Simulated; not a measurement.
# blue phosphorene bilayer, AB: gap against applied field, fitted and tested on a withheld row

System: blue phosphorene bilayer, AB, 4 P in the cell. Cell as run: a = 3.257, b = 3.257, c = 23.825 Å, angles 90.0, 90.0, 120.0°, 4 atoms. From the study “Blue phosphorene bilayer (AB) in a perpendicular field”.

Method: plane-wave DFT, PBE-D3(BJ), built-in PAW; response to a field along the normal, atoms held. The program's warnings: xc potential rough in thin density. Semilocal functionals give gaps that are too small, and excitons are not included.

The smaller of the gaps on the path and on the k-mesh, counted as 0 under 0.03 eV.

Computed values, one withheld:

```csv
applied field (V/Å),gap (eV)
-0.4,1.0952
-0.3,?
-0.2,1.1426
-0.1,1.1554
-0.05,1.1586
0,1.1597
0.05,1.1586
0.1,1.1554
0.2,1.1426
0.3,1.1222
0.4,1.0952
```

**Question.** Fit the rows given and predict the gap at applied field = -0.3 V/Å.

**Law.** A field shifts band edges to first order where they sit on different layers and to second order through mixing, so the gap is fitted as a parabola in the field. In symbols, E_g = c0 + c1 F + c2 F², with gap in eV.

**Fit.** Least squares on 10 rows gives c0 = 1.15931, c1 = -4.9987e-4 and c2 = -0.402776.

```csv
applied field (V/Å),computed,fit,computed − fit
-0.4,1.0952,1.09507,0.00013
-0.2,1.1426,1.14330,-0.00070
-0.1,1.1554,1.15533,0.00007
-0.05,1.1586,1.15833,0.00027
0,1.1597,1.15931,0.00039
0.05,1.1586,1.15828,0.00032
0.1,1.1554,1.15523,0.00017
0.2,1.1426,1.14310,-0.00050
0.3,1.1222,1.12291,-0.00071
0.4,1.0952,1.09467,0.00053
```

The linear term is -5.0e-4 eV per V/Å and the quadratic one -0.403 eV per (V/Å)².

**Prediction.** At applied field = -0.3 V/Å the law predicts 1.12321 eV. The computed value is 1.1222 eV, 0.00101 below the prediction (0.1 % of it). The row lies between fitted rows, so this is an interpolation. The miss is 2.3 times the rms residual of the fit, 0.00044.

Wall times in the study that this comes from, which may hold more runs than are used here (PBE-D3(BJ), P, 4 atoms, k-mesh 18×18×1, cutoff 420 eV), all on 2 threads of Intel Xeon at 2.50GHz (Skylake/Cascade Lake), shared host:

| run | runs | wall time |
| --- | --- | --- |
| SCF, bands and DOS | 1 | 21 s |
| SCF and bands | 10 | 19 to 23 s each |

[Logs are printed without paths, hosts, clocks, repeated set-up lines and the standing remarks that a program may print on its own settings, such as how far it seeks lower states.]

[Hosts, paths, dates, database ids (printed as entryN), source tags and the programs' standing remarks are cut or masked in the printed files.]

[Maps of the electrostatic potential energy from the program leave out the sawtooth potential of an applied field or a dipole correction, so their vacuum need not be flat; planar profiles and work functions include it.]
